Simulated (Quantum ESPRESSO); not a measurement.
# Carriers in Cd3HgTe4 (ordered alloy, x = 0.75, cubic ordering, run in its primitive cell, cell built by hand)

Wanted: the gap, valleys, effective masses and constant-relaxation-time transport of Cd3HgTe4 (ordered alloy, x = 0.75, cubic ordering, run in its primitive cell, cell built by hand).

Program: Quantum ESPRESSO 7.5. Level of theory: DFT PBEsol, scalar-relativistic, plane waves, GBRV ultrasoft pseudopotentials. Results are calculated unless marked as measured.

The structure was built from a prototype and need not be the compound's stable phase.

### Step 1. The structure

Symmetry: P-43m, No. 215, cubic system. The conventional cell has a = 6.477 Å, b = 6.477 Å, c = 6.477 Å, α = 90.00°, β = 90.00°, γ = 90.00°. Cd has 4 Te at 2.80 Å nearest. Hg has 4 Te at 2.80 Å nearest. Nearest to Te lie 3 Cd at 2.80 Å and 1 Hg at 2.80 Å. Farther neighbours and most contacts between anions are not listed.

Coordinates:

```cif
data_structure
_symmetry_space_group_name_H-M 'P-43m'
_symmetry_Int_Tables_number 215
_cell_length_a 6.4770
_cell_length_b 6.4770
_cell_length_c 6.4770
_cell_angle_alpha 90.000
_cell_angle_beta 90.000
_cell_angle_gamma 90.000
_cell_volume 271.72
loop_
_atom_site_label
_atom_site_type_symbol
_atom_site_symmetry_multiplicity
_atom_site_Wyckoff_symbol
_atom_site_fract_x
_atom_site_fract_y
_atom_site_fract_z
_atom_site_occupancy
Cd1 Cd 3 d 0.00000 0.00000 0.50000 1
Hg1 Hg 1 b 0.50000 0.50000 0.50000 1
Te1 Te 4 e 0.25000 0.25000 0.75000 1
```

### Step 2. A first look on a coarse mesh

A cheap first run: it tells metal from semiconductor and sets the mesh and the occupations of what follows.

Contents of probe.in:

```
&CONTROL
  calculation = 'scf'
  prefix      = 'x'
  outdir      = './tmp'
  pseudo_dir  = './pseudo'
  tprnfor     = .true.
  tstress     = .true.
  verbosity   = 'high'
/
&SYSTEM
  ibrav       = 0
  nat         = 8
  ntyp        = 3
  ecutwfc     = 40.0
  ecutrho     = 240.0
  occupations = 'smearing'
  smearing    = 'gaussian'
  degauss     = 0.01
/
&ELECTRONS
  conv_thr         = 1.0d-07
  mixing_beta      = 0.7
  electron_maxstep = 100
/
ATOMIC_SPECIES
 Cd    112.4140  Cd.upf
 Hg    200.5920  Hg.upf
 Te    127.6000  Te.upf
CELL_PARAMETERS angstrom
     6.477000000    0.000000000    0.000000000
     0.000000000    6.477000000    0.000000000
     0.000000000    0.000000000    6.477000000
ATOMIC_POSITIONS crystal
 Cd     0.000000000   0.000000000   0.500000000
 Cd     0.000000000   0.500000000   0.000000000
 Cd     0.500000000   0.000000000   0.000000000
 Hg     0.500000000   0.500000000   0.500000000
 Te     0.250000000   0.250000000   0.750000000
 Te     0.250000000   0.750000000   0.250000000
 Te     0.750000000   0.250000000   0.250000000
 Te     0.750000000   0.750000000   0.750000000
K_POINTS automatic
 4 4 4 0 0 0
```

Launch:

```bash
$ OMP_NUM_THREADS=1 mpirun -n 4 pw.x -nk 4 -in probe.in > probe.out
```

Log:

```text
Program PWSCF v.7.5

     This program is part of the open-source Quantum ESPRESSO suite
     for quantum simulation of materials; please cite
         "P. Giannozzi et al., J. Phys.:Condens. Matter 21 395502 (2009);
         "P. Giannozzi et al., J. Phys.:Condens. Matter 29 465901 (2017);
         "P. Giannozzi et al., J. Chem. Phys. 152 154105 (2020);
     in publications or presentations arising from this work. More details at

     Message from routine setup:
     using ibrav=0 with symmetry is DISCOURAGED, use correct ibrav instead

     G-vector sticks info
     --------------------
     sticks:   dense  smooth     PW     G-vecs:    dense   smooth      PW
     Sum        2869    1901    553               115313    62669    9627

     Using Slab Decomposition

     bravais-lattice index     =            0
     lattice parameter (alat)  =      12.2398  a.u.
     unit-cell volume          =    1833.6578 (a.u.)^3
     number of atoms/cell      =            8
     number of atomic types    =            3
     number of electrons       =        72.00
     number of Kohn-Sham states=           43
     kinetic-energy cutoff     =      40.0000  Ry
     charge density cutoff     =     240.0000  Ry
     scf convergence threshold =      1.0E-07
     mixing beta               =       0.7000
     number of iterations used =            8  plain     mixing
     Exchange-correlation= SLA  PW   PSX  PSC
                           (   1   4  10   8   0   0   0)

     celldm(1)=  12.239756  celldm(2)=   0.000000  celldm(3)=   0.000000
     celldm(4)=   0.000000  celldm(5)=   0.000000  celldm(6)=   0.000000

     crystal axes: (cart. coord. in units of alat)
               a(1) = (   1.000000   0.000000   0.000000 )
               a(2) = (   0.000000   1.000000   0.000000 )
               a(3) = (   0.000000   0.000000   1.000000 )

     reciprocal axes: (cart. coord. in units 2 pi/alat)
               b(1) = (  1.000000  0.000000  0.000000 )
               b(2) = (  0.000000  1.000000  0.000000 )
               b(3) = (  0.000000  0.000000  1.000000 )

     PseudoPot. # 1 for Cd read from file:
     ./pseudo/Cd.upf
     Pseudo is Ultrasoft + core correction, Zval = 12.0
     Using radial grid of  889 points,  6 beta functions with:
                l(1) =   0
                l(2) =   0
                l(3) =   1
                l(4) =   1
                l(5) =   2
                l(6) =   2
     Q(r) pseudized with  6 coefficients,  rinner =    1.000   1.000   1.000
                                                       1.000   1.000

     PseudoPot. # 2 for Hg read from file:
     ./pseudo/Hg.upf
     Pseudo is Ultrasoft + core correction, Zval = 12.0
     Using radial grid of  985 points,  6 beta functions with:
                l(1) =   0
                l(2) =   0
                l(3) =   1
                l(4) =   1
                l(5) =   2
                l(6) =   2
     Q(r) pseudized with  8 coefficients,  rinner =    2.000   2.000   2.000
                                                       2.000   2.000

     PseudoPot. # 3 for Te read from file:
     ./pseudo/Te.upf
     Pseudo is Ultrasoft + core correction, Zval =  6.0
     Using radial grid of  891 points,  5 beta functions with:
                l(1) =   0
                l(2) =   0
                l(3) =   1
                l(4) =   1
                l(5) =   2
     Q(r) pseudized with  6 coefficients,  rinner =    1.800   1.800   1.800
                                                       1.800   1.800

     atomic species   valence    mass     pseudopotential
     Cd               12.00   112.41400     Cd( 1.00)
     Hg               12.00   200.59200     Hg( 1.00)
     Te                6.00   127.60000     Te( 1.00)

     24 Sym. Ops. (no inversion) found

                                    s                        frac. trans.

      isym =  1     identity

 cryst.   s( 1) = (     1          0          0      )
                  (     0          1          0      )
                  (     0          0          1      )

 cart.    s( 1) = (  1.0000000  0.0000000  0.0000000 )
                  (  0.0000000  1.0000000  0.0000000 )
                  (  0.0000000  0.0000000  1.0000000 )

      isym =  2     180 deg rotation - cart. axis [0,0,1]

 cryst.   s( 2) = (    -1          0          0      )
                  (     0         -1          0      )
                  (     0          0          1      )

 cart.    s( 2) = ( -1.0000000  0.0000000  0.0000000 )
                  (  0.0000000 -1.0000000  0.0000000 )
                  (  0.0000000  0.0000000  1.0000000 )

      isym =  3     180 deg rotation - cart. axis [0,1,0]

 cryst.   s( 3) = (    -1          0          0      )
                  (     0          1          0      )
                  (     0          0         -1      )

 cart.    s( 3) = ( -1.0000000  0.0000000  0.0000000 )
                  (  0.0000000  1.0000000  0.0000000 )
                  (  0.0000000  0.0000000 -1.0000000 )

      isym =  4     180 deg rotation - cart. axis [1,0,0]

 cryst.   s( 4) = (     1          0          0      )
                  (     0         -1          0      )
                  (     0          0         -1      )

 cart.    s( 4) = (  1.0000000  0.0000000  0.0000000 )
                  (  0.0000000 -1.0000000  0.0000000 )
                  (  0.0000000  0.0000000 -1.0000000 )

      isym =  5     120 deg rotation - cart. axis [-1,-1,-1]

 cryst.   s( 5) = (     0          0          1      )
[...]
cart.    s( 5) = (  0.0000000  1.0000000  0.0000000 )
[...]
isym =  6     120 deg rotation - cart. axis [-1,1,1]

 cryst.   s( 6) = (     0          0         -1      )
[...]
cart.    s( 6) = (  0.0000000 -1.0000000  0.0000000 )
[...]
isym =  7     120 deg rotation - cart. axis [1,1,-1]

 cryst.   s( 7) = (     0          0         -1      )
[...]
cart.    s( 7) = (  0.0000000  1.0000000  0.0000000 )
[...]
isym =  8     120 deg rotation - cart. axis [1,-1,1]

 cryst.   s( 8) = (     0          0          1      )
[...]
cart.    s( 8) = (  0.0000000 -1.0000000  0.0000000 )
[...]
isym =  9     120 deg rotation - cart. axis [1,1,1]

 cryst.   s( 9) = (     0          1          0      )
[...]
cart.    s( 9) = (  0.0000000  0.0000000  1.0000000 )
[...]
isym = 10     120 deg rotation - cart. axis [-1,1,-1]

[...]
1.0000   1.0000   1.0000   1.0000   1.0000   1.0000   1.0000   1.0000
     1.0000   1.0000   1.0000   1.0000   1.0000   1.0000   1.0000   1.0000
     1.0000   0.9482   0.9482   0.9482   0.1565   0.0000   0.0000   0.0000
     0.0000   0.0000   0.0000

          k = 0.0000 0.0000 0.2500 (  7849 PWs)   bands (ev):

    -6.0891  -5.6565  -5.5701  -5.5701  -3.0135  -3.0135  -2.9993  -2.9262
    -2.9262  -2.9118  -2.8988  -2.8688  -2.8441  -2.8018  -2.7879  -2.7733
    -2.6531  -2.5338  -2.5338  -1.3830  -1.2817  -1.2643  -1.2261  -1.2261
     0.2857   0.8758   1.2823   3.0468   3.0540   3.0729   3.0729   3.4936
     3.4936   3.8518   4.8647   4.8647   6.9129   7.5992   7.9927   8.2909
     8.4274   8.4274   8.4446

     occupation numbers
     1.0000   1.0000   1.0000   1.0000   1.0000   1.0000   1.0000   1.0000
[...]
0.0000   0.0000   0.0000

          k = 0.0000 0.0000-0.5000 (  7856 PWs)   bands (ev):

[...]
9.1301   9.3389   9.8205

     occupation numbers
[...]
0.0000   0.0000   0.0000

          k = 0.0000 0.2500 0.2500 (  7835 PWs)   bands (ev):

[...]
8.6560   8.6766   9.4969

     occupation numbers
[...]
0.0000   0.0000   0.0000

          k = 0.0000 0.2500-0.5000 (  7814 PWs)   bands (ev):

[...]
9.0265   9.1021  10.0703

     occupation numbers
[...]
0.0000   0.0000   0.0000

          k = 0.0000-0.5000-0.5000 (  7836 PWs)   bands (ev):

[...]
10.2399  10.2465  10.2536

     occupation numbers
[...]
0.0000   0.0000   0.0000

          k = 0.2500 0.2500 0.2500 (  7838 PWs)   bands (ev):

[...]
9.4735   9.5952   9.5953

     occupation numbers
[...]
0.0000   0.0000   0.0000

          k = 0.2500 0.2500-0.5000 (  7832 PWs)   bands (ev):

[...]
9.6810   9.6937   9.7125

     occupation numbers
[...]
0.0000   0.0000   0.0000

          k = 0.2500-0.5000-0.5000 (  7824 PWs)   bands (ev):

[...]
occupation numbers
[...]
k =-0.5000-0.5000-0.5000 (  7784 PWs)   bands (ev):

[...]
-2.6681  -2.6681  -2.4846  -1.2623  -1.2623  -1.2623  -1.2389  -1.2389
     0.0642   0.6566   0.6566   0.6566   4.3479   4.3479   4.3479   4.4023
     4.4023   4.5149   4.5149   4.5149   6.1124   6.8910   6.8910   6.8910
[...]
occupation numbers
     1.0000   1.0000   1.0000   1.0000   1.0000   1.0000   1.0000   1.0000
     1.0000   1.0000   1.0000   1.0000   1.0000   1.0000   1.0000   1.0000
     1.0000   1.0000   1.0000   1.0000   1.0000   1.0000   1.0000   1.0000
     1.0000   1.0000   1.0000   1.0000   1.0000   1.0000   1.0000   1.0000
     1.0000   1.0000   1.0000   1.0000   0.0000   0.0000   0.0000   0.0000
[...]
the Fermi energy is     5.4245 ev

!    total energy              =    -556.89876080 Ry
     estimated scf accuracy    <       0.00000008 Ry
     smearing contrib. (-TS)   =      -0.00012424 Ry
     internal energy E=F+TS    =    -556.89863656 Ry

     The total energy is F=E-TS. E is the sum of the following terms:
     one-electron contribution =    -172.32212451 Ry
     hartree contribution      =     136.15682571 Ry
     xc contribution           =    -213.29127939 Ry
     ewald contribution        =    -307.44205837 Ry

     convergence has been achieved in   8 iterations

     negative rho (up, down):  6.032E-02 0.000E+00

     Forces acting on atoms (cartesian axes, Ry/au):

     atom    1 type  1   force =     0.00000000    0.00000000    0.00000000
     atom    2 type  1   force =     0.00000000    0.00000000    0.00000000
     atom    3 type  1   force =     0.00000000    0.00000000    0.00000000
     atom    4 type  2   force =     0.00000000    0.00000000    0.00000000
     atom    5 type  3   force =    -0.00163780   -0.00163780    0.00163780
     atom    6 type  3   force =    -0.00163780    0.00163780   -0.00163780
     atom    7 type  3   force =     0.00163780   -0.00163780   -0.00163780
     atom    8 type  3   force =     0.00163780    0.00163780    0.00163780
     The non-local contrib.  to forces
     atom    1 type  1   force =     0.00000000    0.00000000    0.00000000
     atom    2 type  1   force =     0.00000000    0.00000000    0.00000000
     atom    3 type  1   force =     0.00000000    0.00000000    0.00000000
     atom    4 type  2   force =     0.00000000    0.00000000    0.00000000
     atom    5 type  3   force =    -0.01509027   -0.01509027    0.01509027
     atom    6 type  3   force =    -0.01509027    0.01509027   -0.01509027
     atom    7 type  3   force =     0.01509027   -0.01509027   -0.01509027
     atom    8 type  3   force =     0.01509027    0.01509027    0.01509027
     The ionic contribution  to forces
[...]
The local contribution  to forces
[...]
The core correction contribution to forces
[...]
The Hubbard contrib.    to forces
[...]
The SCF correction term to forces
     atom    1 type  1   force =     0.00000000   -0.00000000   -0.00000000
     atom    2 type  1   force =     0.00000000   -0.00000000   -0.00000000
     atom    3 type  1   force =    -0.00000000   -0.00000000    0.00000000
     atom    4 type  2   force =    -0.00000000   -0.00000000   -0.00000000
     atom    5 type  3   force =    -0.00002171   -0.00002171    0.00002171
     atom    6 type  3   force =    -0.00002171    0.00002171   -0.00002171
     atom    7 type  3   force =     0.00002171   -0.00002171   -0.00002171
     atom    8 type  3   force =     0.00002171    0.00002171    0.00002171

     Total force =     0.005674     Total SCF correction =     0.000075

     Computing stress (Cartesian axis) and pressure

     negative rho (up, down):  6.032E-02 0.000E+00
          total   stress  (Ry/bohr**3)                   (kbar)     P=        5.53
   0.00003760   0.00000000   0.00000000            5.53        0.00        0.00
   0.00000000   0.00003760   0.00000000            0.00        5.53        0.00
   0.00000000   0.00000000   0.00003760            0.00        0.00        5.53

     kinetic stress (kbar)   6656.97      0.00      0.00
[...]
local   stress (kbar)   4058.43     -0.00     -0.00
[...]
nonloc. stress (kbar)  -3281.66      0.00      0.00
[...]
hartree stress (kbar)   3641.06     -0.00     -0.00
[...]
exc-cor stress (kbar)   8591.09     -0.00     -0.00
[...]
corecor stress (kbar) -11438.86     -0.00      0.00
[...]
ewald   stress (kbar)  -8221.51     -0.00     -0.00
[...]
hubbard stress (kbar)      0.00      0.00      0.00
[...]
DFT-D   stress (kbar)      0.00      0.00      0.00
[...]
XDM     stress (kbar)      0.00      0.00      0.00
[...]
dft-nl  stress (kbar)      0.00      0.00      0.00
                                0.00      0.00      0.00
                                0.00      0.00      0.00

     TS-vdW  stress (kbar)      0.00      0.00      0.00
                                0.00      0.00      0.00
                                0.00      0.00      0.00

     MDB     stress (kbar)      0.00      0.00      0.00
                                0.00      0.00      0.00
                                0.00      0.00      0.00

     3D-RISM stress (kbar)      0.00      0.00      0.00
                                0.00      0.00      0.00
                                0.00      0.00      0.00

     Writing all to output data dir ./tmp/x.save/ :
     XML data file, charge density, pseudopotentials, collected wavefunctions

   JOB DONE.
```

Run time: 15 s. Hardware: 4 MPI ranks of AMD EPYC 9R45, shared host; peak memory 0.25 GiB.

This step gave:

| Property | Result |
| --- | --- |
| free energy | -7576.9936 eV |
| energy per atom | -947.1241 eV |
| volume per atom | 33.97 Å³ |
| pressure | 0.553 GPa |
| gap on the ground-state mesh | 0.2537 eV |

The cell starts near rest (0.6 GPa), and the mesh shows a gap of 0.25 eV.

(Continued in part 2 of 7.)

[Launcher and loader lines and one remark on files are left out of these logs.]

[Logs are printed without paths, hosts, clocks, repeated set-up lines and the standing remarks that a program may print on its own settings, such as how far it seeks lower states.]

[Hosts, paths, dates, database ids (printed as entryN), source tags and the programs' standing remarks are cut or masked in the printed files.]
